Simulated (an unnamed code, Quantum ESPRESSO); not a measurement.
# Work function of Ba(100), 7 layers, part 3 of 6

Wanted: work functions and the surface dipole of Ba(100), 7 layers at several levels, with their cost.

Quantum ESPRESSO 7.5; plane-wave DFT, PBE, GBRV ultrasoft pseudopotentials; cross-check by the unnamed code with PAW datasets.

So far. Step 5 (Macroscopic average): Where the running mean is not flat inside, average.x's window, rounded to the grid, doesn't match the spacings there. Step 6 (Valence density): The density integrates to 70.000 electrons, as the 70 of the input ask.

### 7. Projected density of states

Projections on atomic orbitals tell which layers and orbitals hold the states near the zero of energy.

Contents of pdos.in:

```
&projwfc
  prefix = 'scf'
  outdir = './out'
  filpdos = 'pdos'
  Emin = -5.612
  Emax = 6.388
  DeltaE = 0.1
  ngauss = 0
  degauss = 0.01
/
```

Started as:

```sh
> OMP_NUM_THREADS=1 mpirun -n 4 projwfc.x -in pdos.in > pdos.out
```

The log of the run:

```text
[banner, memory and clock lines left out]
Program PROJWFC v.7.5 starts

          URL

     ./out/scf.save/

     IMPORTANT: XC functional enforced from input :
     Exchange-correlation= PBE
                           (   1   4   3   4   0   0   0)
     Any further DFT definition will be discarded
     Please, verify this is what you really want

     Check: negative core charge=   -0.000001

     negative rho (up, down):  6.222E-01 0.000E+00

     Gaussian broadening (read from input): ngauss,degauss=   0    0.010000

     Calling projwave ....
     one sub-group per band group will be used

     linear algebra parallelized on   4 procs

  Problem Sizes
  natomwfc =           91
  nx       =           46
  nbnd     =           42
  nkstot   =           10
  npwx     =         5672
  nkb      =          175

     Atomic states used for projection
     (read from pseudopotential files):

     state #   1: atom   1 (Ba ), wfc  1 (l=0 m= 1)
     state #   2: atom   1 (Ba ), wfc  2 (l=1 m= 1)
     state #   3: atom   1 (Ba ), wfc  2 (l=1 m= 2)
     state #   4: atom   1 (Ba ), wfc  2 (l=1 m= 3)
     state #   5: atom   1 (Ba ), wfc  3 (l=2 m= 1)
     state #   6: atom   1 (Ba ), wfc  3 (l=2 m= 2)
     state #   7: atom   1 (Ba ), wfc  3 (l=2 m= 3)
     state #   8: atom   1 (Ba ), wfc  3 (l=2 m= 4)
     state #   9: atom   1 (Ba ), wfc  3 (l=2 m= 5)
     state #  10: atom   1 (Ba ), wfc  4 (l=0 m= 1)
     state #  11: atom   1 (Ba ), wfc  5 (l=1 m= 1)
     state #  12: atom   1 (Ba ), wfc  5 (l=1 m= 2)
     state #  13: atom   1 (Ba ), wfc  5 (l=1 m= 3)
     state #  14: atom   2 (Ba ), wfc  1 (l=0 m= 1)
     state #  15: atom   2 (Ba ), wfc  2 (l=1 m= 1)
     state #  16: atom   2 (Ba ), wfc  2 (l=1 m= 2)
     state #  17: atom   2 (Ba ), wfc  2 (l=1 m= 3)
     state #  18: atom   2 (Ba ), wfc  3 (l=2 m= 1)
     state #  19: atom   2 (Ba ), wfc  3 (l=2 m= 2)
     state #  20: atom   2 (Ba ), wfc  3 (l=2 m= 3)
     state #  21: atom   2 (Ba ), wfc  3 (l=2 m= 4)
     state #  22: atom   2 (Ba ), wfc  3 (l=2 m= 5)
     state #  23: atom   2 (Ba ), wfc  4 (l=0 m= 1)
     state #  24: atom   2 (Ba ), wfc  5 (l=1 m= 1)
     state #  25: atom   2 (Ba ), wfc  5 (l=1 m= 2)
     state #  26: atom   2 (Ba ), wfc  5 (l=1 m= 3)
     state #  27: atom   3 (Ba ), wfc  1 (l=0 m= 1)
     state #  28: atom   3 (Ba ), wfc  2 (l=1 m= 1)
     state #  29: atom   3 (Ba ), wfc  2 (l=1 m= 2)
     state #  30: atom   3 (Ba ), wfc  2 (l=1 m= 3)
     state #  31: atom   3 (Ba ), wfc  3 (l=2 m= 1)
     state #  32: atom   3 (Ba ), wfc  3 (l=2 m= 2)
     state #  33: atom   3 (Ba ), wfc  3 (l=2 m= 3)
     state #  34: atom   3 (Ba ), wfc  3 (l=2 m= 4)
     state #  35: atom   3 (Ba ), wfc  3 (l=2 m= 5)
     state #  36: atom   3 (Ba ), wfc  4 (l=0 m= 1)
     state #  37: atom   3 (Ba ), wfc  5 (l=1 m= 1)
     state #  38: atom   3 (Ba ), wfc  5 (l=1 m= 2)
     state #  39: atom   3 (Ba ), wfc  5 (l=1 m= 3)
     state #  40: atom   4 (Ba ), wfc  1 (l=0 m= 1)
     state #  41: atom   4 (Ba ), wfc  2 (l=1 m= 1)
     state #  42: atom   4 (Ba ), wfc  2 (l=1 m= 2)
     state #  43: atom   4 (Ba ), wfc  2 (l=1 m= 3)
     state #  44: atom   4 (Ba ), wfc  3 (l=2 m= 1)
     state #  45: atom   4 (Ba ), wfc  3 (l=2 m= 2)
     state #  46: atom   4 (Ba ), wfc  3 (l=2 m= 3)
     state #  47: atom   4 (Ba ), wfc  3 (l=2 m= 4)
     state #  48: atom   4 (Ba ), wfc  3 (l=2 m= 5)
     state #  49: atom   4 (Ba ), wfc  4 (l=0 m= 1)
     state #  50: atom   4 (Ba ), wfc  5 (l=1 m= 1)
     state #  51: atom   4 (Ba ), wfc  5 (l=1 m= 2)
     state #  52: atom   4 (Ba ), wfc  5 (l=1 m= 3)
     state #  53: atom   5 (Ba ), wfc  1 (l=0 m= 1)
     state #  54: atom   5 (Ba ), wfc  2 (l=1 m= 1)
     state #  55: atom   5 (Ba ), wfc  2 (l=1 m= 2)
     state #  56: atom   5 (Ba ), wfc  2 (l=1 m= 3)
     state #  57: atom   5 (Ba ), wfc  3 (l=2 m= 1)
     state #  58: atom   5 (Ba ), wfc  3 (l=2 m= 2)
     state #  59: atom   5 (Ba ), wfc  3 (l=2 m= 3)
     state #  60: atom   5 (Ba ), wfc  3 (l=2 m= 4)
     state #  61: atom   5 (Ba ), wfc  3 (l=2 m= 5)
     state #  62: atom   5 (Ba ), wfc  4 (l=0 m= 1)
     state #  63: atom   5 (Ba ), wfc  5 (l=1 m= 1)
     state #  64: atom   5 (Ba ), wfc  5 (l=1 m= 2)
     state #  65: atom   5 (Ba ), wfc  5 (l=1 m= 3)
     state #  66: atom   6 (Ba ), wfc  1 (l=0 m= 1)
     state #  67: atom   6 (Ba ), wfc  2 (l=1 m= 1)
     state #  68: atom   6 (Ba ), wfc  2 (l=1 m= 2)
     state #  69: atom   6 (Ba ), wfc  2 (l=1 m= 3)
     state #  70: atom   6 (Ba ), wfc  3 (l=2 m= 1)
     state #  71: atom   6 (Ba ), wfc  3 (l=2 m= 2)
     state #  72: atom   6 (Ba ), wfc  3 (l=2 m= 3)
     state #  73: atom   6 (Ba ), wfc  3 (l=2 m= 4)
     state #  74: atom   6 (Ba ), wfc  3 (l=2 m= 5)
     state #  75: atom   6 (Ba ), wfc  4 (l=0 m= 1)
     state #  76: atom   6 (Ba ), wfc  5 (l=1 m= 1)
     state #  77: atom   6 (Ba ), wfc  5 (l=1 m= 2)
     state #  78: atom   6 (Ba ), wfc  5 (l=1 m= 3)
     state #  79: atom   7 (Ba ), wfc  1 (l=0 m= 1)
     state #  80: atom   7 (Ba ), wfc  2 (l=1 m= 1)
     state #  81: atom   7 (Ba ), wfc  2 (l=1 m= 2)
     state #  82: atom   7 (Ba ), wfc  2 (l=1 m= 3)
     state #  83: atom   7 (Ba ), wfc  3 (l=2 m= 1)
     state #  84: atom   7 (Ba ), wfc  3 (l=2 m= 2)
     state #  85: atom   7 (Ba ), wfc  3 (l=2 m= 3)
     state #  86: atom   7 (Ba ), wfc  3 (l=2 m= 4)
     state #  87: atom   7 (Ba ), wfc  3 (l=2 m= 5)
     state #  88: atom   7 (Ba ), wfc  4 (l=0 m= 1)
     state #  89: atom   7 (Ba ), wfc  5 (l=1 m= 1)
     state #  90: atom   7 (Ba ), wfc  5 (l=1 m= 2)
     state #  91: atom   7 (Ba ), wfc  5 (l=1 m= 3)

[... projections of each state ...]
Lowdin Charges:

     Atom #   1: total charge =   9.8755, s =  2.6045,
     Atom #   1: total charge =   9.8755, p =  6.4946, pz=  2.1425, px=  2.1760, py=  2.1760,
     Atom #   1: total charge =   9.8755, d =  0.7763, dz2=  0.1676, dxz=  0.1123, dyz=  0.1123, dx2-y2=  0.2371, dxy=  0.1470,
     Atom #   2: total charge =  10.1085, s =  2.3837,
     Atom #   2: total charge =  10.1085, p =  6.6146, pz=  2.2092, px=  2.2027, py=  2.2027,
     Atom #   2: total charge =  10.1085, d =  1.1102, dz2=  0.2640, dxz=  0.1769, dyz=  0.1769, dx2-y2=  0.2965, dxy=  0.1959,
     Atom #   3: total charge =  10.0063, s =  2.3609,
     Atom #   3: total charge =  10.0063, p =  6.5503, pz=  2.1893, px=  2.1805, py=  2.1805,
     Atom #   3: total charge =  10.0063, d =  1.0951, dz2=  0.2982, dxz=  0.1676, dyz=  0.1676, dx2-y2=  0.2914, dxy=  0.1704,
     Atom #   4: total charge =   9.9878, s =  2.3698,
     Atom #   4: total charge =   9.9878, p =  6.5468, pz=  2.1798, px=  2.1835, py=  2.1835,
     Atom #   4: total charge =   9.9878, d =  1.0711, dz2=  0.2970, dxz=  0.1703, dyz=  0.1703, dx2-y2=  0.2755, dxy=  0.1581,
     Atom #   5: total charge =  10.0063, s =  2.3609,
     Atom #   5: total charge =  10.0063, p =  6.5503, pz=  2.1893, px=  2.1805, py=  2.1805,
     Atom #   5: total charge =  10.0063, d =  1.0951, dz2=  0.2982, dxz=  0.1676, dyz=  0.1676, dx2-y2=  0.2914, dxy=  0.1704,
     Atom #   6: total charge =  10.1085, s =  2.3837,
     Atom #   6: total charge =  10.1085, p =  6.6146, pz=  2.2092, px=  2.2027, py=  2.2027,
     Atom #   6: total charge =  10.1085, d =  1.1102, dz2=  0.2640, dxz=  0.1769, dyz=  0.1769, dx2-y2=  0.2965, dxy=  0.1959,
     Atom #   7: total charge =   9.8755, s =  2.6045,
     Atom #   7: total charge =   9.8755, p =  6.4946, pz=  2.1425, px=  2.1760, py=  2.1760,
     Atom #   7: total charge =   9.8755, d =  0.7763, dz2=  0.1676, dxz=  0.1123, dyz=  0.1123, dx2-y2=  0.2371, dxy=  0.1470,
     Spilling Parameter:   0.0005
```

This step gave:

* spilling of the projection: 5.00e-4

Projected DOS an atom over height of the atomic layer and energy from the Fermi level. Columns are the atomic layers from the bottom up.

Ten even steps from '0' (0.00 states/eV) to '9' (3.33 states/eV), each cell a mean:
```
9534359
4544454
4544454
3334333
1111111
1111111
0000000
0000000
0000000
0000000
0000000
0000000
0000000
0000000
0000000
0000000
0000000
0000000
0000000
0000000
0000000
0000000
```
Columns: height of the atomic layer (Å) from 7.96 to 23.1; rows upwards: energy from the Fermi level (eV) from -8.00 to 0.500.

The atomic orbitals miss 0.1 % of the occupied states; for empty states the projections can miss much more.

### 8. Self-consistent run: open boundaries by the effective screening medium

The effective screening medium with bc1 puts vacuum on both sides and removes the images along the normal. The slab must sit about z = 0, symmetry is kept, and the .esm1 file holds the planar potential.

Contents of esm.in:

```
&control
  prefix = 'esm'
  outdir = './out'
  pseudo_dir = './pseudo'
  calculation = 'scf'
  tprnfor = .true.
/
&system
  ibrav = 0
  nat = 7
  ntyp = 1
  ecutwfc = 40
  ecutrho = 200
  occupations = 'smearing'
  smearing = 'mv'
  degauss = 0.02
  assume_isolated = 'esm'
  esm_bc = 'bc1'
/
&electrons
  conv_thr = 1e-07
  mixing_beta = 0.4
  electron_maxstep = 120
  mixing_mode = 'local-TF'
/
ATOMIC_SPECIES
  Ba  137.3270  ba_pbe_v1.uspp.F.UPF
CELL_PARAMETERS angstrom
  5.02000000000000 0.00000000000000 0.00000000000000
  0.00000000000000 5.02000000000000 0.00000000000000
  0.00000000000000 0.00000000000000 31.06000000000000
ATOMIC_POSITIONS crystal
  Ba  0.000000000000 0.000000000000 -0.243799741600
  Ba  0.500000000000 0.500000000000 -0.159258065000
  Ba  0.000000000000 0.000000000000 -0.080811332900
  Ba  0.500000000000 0.500000000000 0.000000000000
  Ba  0.000000000000 0.000000000000 0.080811332900
  Ba  0.500000000000 0.500000000000 0.159258065000
  Ba  0.000000000000 0.000000000000 0.243799741600
K_POINTS automatic
  6 6 1 0 0 0
```

Started as:

```sh
> OMP_NUM_THREADS=1 mpirun -n 4 pw.x -nk 2 -in esm.in > esm.out
```

The log of the run:

```text
[banner, memory and clock lines left out]
Program PWSCF v.7.5 starts
[citation notice left out]

[...]
Message from routine setup:
[...]
bravais-lattice index     =            0
     lattice parameter (alat)  =       9.4864  a.u.
     unit-cell volume          =    5282.0862 (a.u.)^3
     number of atoms/cell      =            7
     number of atomic types    =            1
     number of electrons       =        70.00
     number of Kohn-Sham states=           42
     kinetic-energy cutoff     =      40.0000  Ry
     charge density cutoff     =     200.0000  Ry
     scf convergence threshold =      1.0E-07
     mixing beta               =       0.4000
     number of iterations used =            8  local-TF  mixing
     Exchange-correlation= SLA  PW   PBE  PBE
                           (   1   4   3   4   0   0   0)

     Effective Screening Medium Method
     Boundary Conditions: Vacuum-Slab-Vacuum
     total charge in unit cell        =   0.0000
     grid points for fit at edges     =        4

[...]
PseudoPot. # 1 for Ba read from file:
     ./pseudo/ba_pbe_v1.uspp.F.UPF
     Pseudo is Ultrasoft + core correction, Zval = 10.0
     Generated by new atomic code, or converted to UPF format
     Using radial grid of  907 points,  7 beta functions with:
                l(1) =   0
                l(2) =   0
                l(3) =   1
                l(4) =   1
                l(5) =   2
                l(6) =   2
                l(7) =   3
     Q(r) pseudized with  6 coefficients,  rinner =    1.700   1.700   1.700
                                                       1.700   1.700   1.700
                                                       1.700

     atomic species   valence    mass     pseudopotential
     Ba               10.00   137.32700     Ba( 1.00)

     16 Sym. Ops., with inversion, found

[...]
number of k points=    10  Marzari-Vanderbilt smearing, width (Ry)=  0.0200
[...]
Dense  grid:   252281 G-vectors     FFT dimensions: (  45,  45, 270)

     Smooth grid:   180245 G-vectors     FFT dimensions: (  40,  40, 240)

     Check: negative core charge=   -0.000001

     Initial potential from superposition of free atoms

     starting charge      69.8950, renormalised to      70.0000

     negative rho (up, down):  6.654E-01 0.000E+00
     Starting wfcs are   91 randomized atomic wfcs

     Self-consistent Calculation

     iteration #  1     ecut=    40.00 Ry     beta= 0.40
     Davidson diagonalization with overlap
     ethr =  1.00E-02,  avg # of iterations =  1.0

     negative rho (up, down):  6.493E-01 0.000E+00

     total energy              =    -491.86727889 Ry
     estimated scf accuracy    <       1.66349989 Ry

     iteration #  2     ecut=    40.00 Ry     beta= 0.40
[...]
negative rho (up, down):  6.004E-01 0.000E+00

[...]
total energy              =    -491.76682380 Ry
     estimated scf accuracy    <       1.12110973 Ry

     iteration #  3     ecut=    40.00 Ry     beta= 0.40
[...]
negative rho (up, down):  6.018E-01 0.000E+00

[...]
total energy              =    -491.82412915 Ry
     estimated scf accuracy    <       0.26154854 Ry

     iteration #  4     ecut=    40.00 Ry     beta= 0.40
[...]
negative rho (up, down):  6.110E-01 0.000E+00

[...]
total energy              =    -491.73857161 Ry
     estimated scf accuracy    <       0.28483005 Ry

     iteration #  5     ecut=    40.00 Ry     beta= 0.40
[...]
c_bands:  4 eigenvalues not converged
     c_bands:  2 eigenvalues not converged
[...]
negative rho (up, down):  6.401E-01 0.000E+00

[...]
total energy              =    -491.74705508 Ry
     estimated scf accuracy    <       4.62196119 Ry

     iteration #  6     ecut=    40.00 Ry     beta= 0.40
[...]
negative rho (up, down):  6.425E-01 0.000E+00

[...]
total energy              =    -491.86318932 Ry
     estimated scf accuracy    <       0.23912888 Ry

[...]
iteration # 42     ecut=    40.00 Ry     beta= 0.40
[...]
c_bands:  1 eigenvalues not converged
[...]
negative rho (up, down):  6.222E-01 0.000E+00

[...]
total energy              =    -491.87490118 Ry
     estimated scf accuracy    <       0.00000073 Ry

     iteration # 43     ecut=    40.00 Ry     beta= 0.40
[...]
c_bands:  2 eigenvalues not converged
[...]
negative rho (up, down):  6.222E-01 0.000E+00

[...]
total energy              =    -491.87490530 Ry
     estimated scf accuracy    <       0.00000032 Ry

     iteration # 44     ecut=    40.00 Ry     beta= 0.40
[...]
c_bands:  1 eigenvalues not converged
[...]
negative rho (up, down):  6.222E-01 0.000E+00

[...]
total energy              =    -491.87492315 Ry
     estimated scf accuracy    <       0.00000032 Ry

     iteration # 45     ecut=    40.00 Ry     beta= 0.40
[...]
negative rho (up, down):  6.222E-01 0.000E+00

[...]
End of self-consistent calculation

          k = 0.0000 0.0000 0.0000 ( 22659 PWs)   bands (ev):

   -31.9310 -31.9310 -31.2229 -31.1987 -31.1814 -31.1553 -31.1504 -17.1210
   -17.1210 -17.0160 -17.0160 -17.0160 -17.0160 -16.4864 -16.4740 -16.4740
   -16.4659 -16.4135 -16.4033 -16.4033 -16.3147 -16.3147 -16.3036 -16.2248
   -16.2248 -16.2095 -16.1868 -16.1868  -4.9776  -4.6352  -4.1162  -3.5025
    -2.9520  -2.8243  -2.7954  -2.7035  -2.5998  -2.2310  -1.7644  -1.6645
    -1.6613  -1.1031

          k = 0.0000 0.1667 0.0000 ( 22653 PWs)   bands (ev):

   -31.9303 -31.9303 -31.2181 -31.1953 -31.1809 -31.1573 -31.1538 -17.1206
   -17.1206 -17.0365 -17.0365 -17.0132 -17.0131 -16.5246 -16.5145 -16.4549
   -16.4545 -16.4449 -16.3909 -16.3723 -16.3501 -16.3138 -16.2616 -16.2491
   -16.2355 -16.2068 -16.2046 -16.1863  -4.7291  -4.4120  -3.9359  -3.3759
    -2.8680  -2.6964  -2.6481  -2.6298  -2.4442  -2.1514  -1.8049  -1.6234
    -1.6015  -1.2863

[...]
the Fermi energy is    -2.3515 ev

!    total energy              =    -491.87492016 Ry
     estimated scf accuracy    <       0.00000006 Ry
     smearing contrib. (-TS)   =       0.00076539 Ry
     internal energy E=F+TS    =    -491.87568555 Ry

     The total energy is F=E-TS. E is the sum of the following terms:
     one-electron contribution =    7438.34910932 Ry
     hartree contribution      =   -3725.82585556 Ry
     xc contribution           =    -193.06870987 Ry
     ewald contribution        =   -4011.33022945 Ry

     convergence has been achieved in  45 iterations

     negative rho (up, down):  6.222E-01 0.000E+00

     Forces acting on atoms (cartesian axes, Ry/au):

     atom    1 type  1   force =     0.00000000    0.00000000   -0.00002928
     atom    2 type  1   force =     0.00000000    0.00000000    0.00015541
     atom    3 type  1   force =     0.00000000    0.00000000   -0.00107739
     atom    4 type  1   force =     0.00000000    0.00000000    0.00000000
     atom    5 type  1   force =     0.00000000    0.00000000    0.00107739
     atom    6 type  1   force =     0.00000000    0.00000000   -0.00015541
     atom    7 type  1   force =     0.00000000    0.00000000    0.00002928

     Total force =     0.001540     Total SCF correction =     0.000456
     SCF correction compared to forces is large: reduce conv_thr to get better values

[...]
```

This step gave:

```
free energy                                                    : -6692.2992 eV
Fermi energy                                                   : -2.352 eV
vacuum line at the lower end of the cell, over the Fermi level : 2.351 eV
vacuum line at the upper end of the cell, over the Fermi level : 2.351 eV
```

The potential energy, planar mean oscillates, so the rows of the table below give means over windows of 2.53 Å about each position, cut where the curve ends. Its maxima inside the range that stand out by 2 % of the span (Å: eV): -6.2: -0.257, -3.7: -0.842, -1.3: -0.552, 1.3: -0.552, 3.7: -0.842, 6.2: -0.257. Its minima: -7.6: -3.76, -5.0: -3.25, -2.5: -3.38, 0.0: -3.37, 2.5: -3.38, 5.0: -3.25, 7.6: -3.76.

Electrostatic potential energy of an electron; zero at the Fermi level. Potential energy, planar mean against z; means over each step:

```csv
z (Å),"potential energy, planar mean (eV)"
-14.26,2.35
-11.73,2.32
-9.21,0.567
-6.68,-2.07
-4.15,-2.24
-1.62,-2.14
0.91,-2.14
3.44,-2.29
5.97,-1.93
8.50,-1.02
11.03,2.25
13.56,2.35
```

The vacuum levels are read from the outermost 0.7 Å of the cell on either side.

The run needed 45 iterations to bring the estimated error under 1e-07 Ry; the largest force on any atom, held or free, is 0.03 eV/Å.

The upper level is 2.351 eV against 2.347 eV from the periodic run.

(Part 3 of 6 ends here.)

[Logs are printed without paths, hosts, clocks, repeated set-up lines and the standing remarks that a program may print on its own settings, such as how far it seeks lower states.]

[Hosts, paths, dates, database ids (printed as entryN), source tags and the programs' standing remarks are cut or masked in the printed files.]

[Maps of the electrostatic potential energy from the unnamed code leave out the sawtooth potential of an applied field or a dipole correction, so their vacuum need not be flat; planar profiles and work functions include it.]
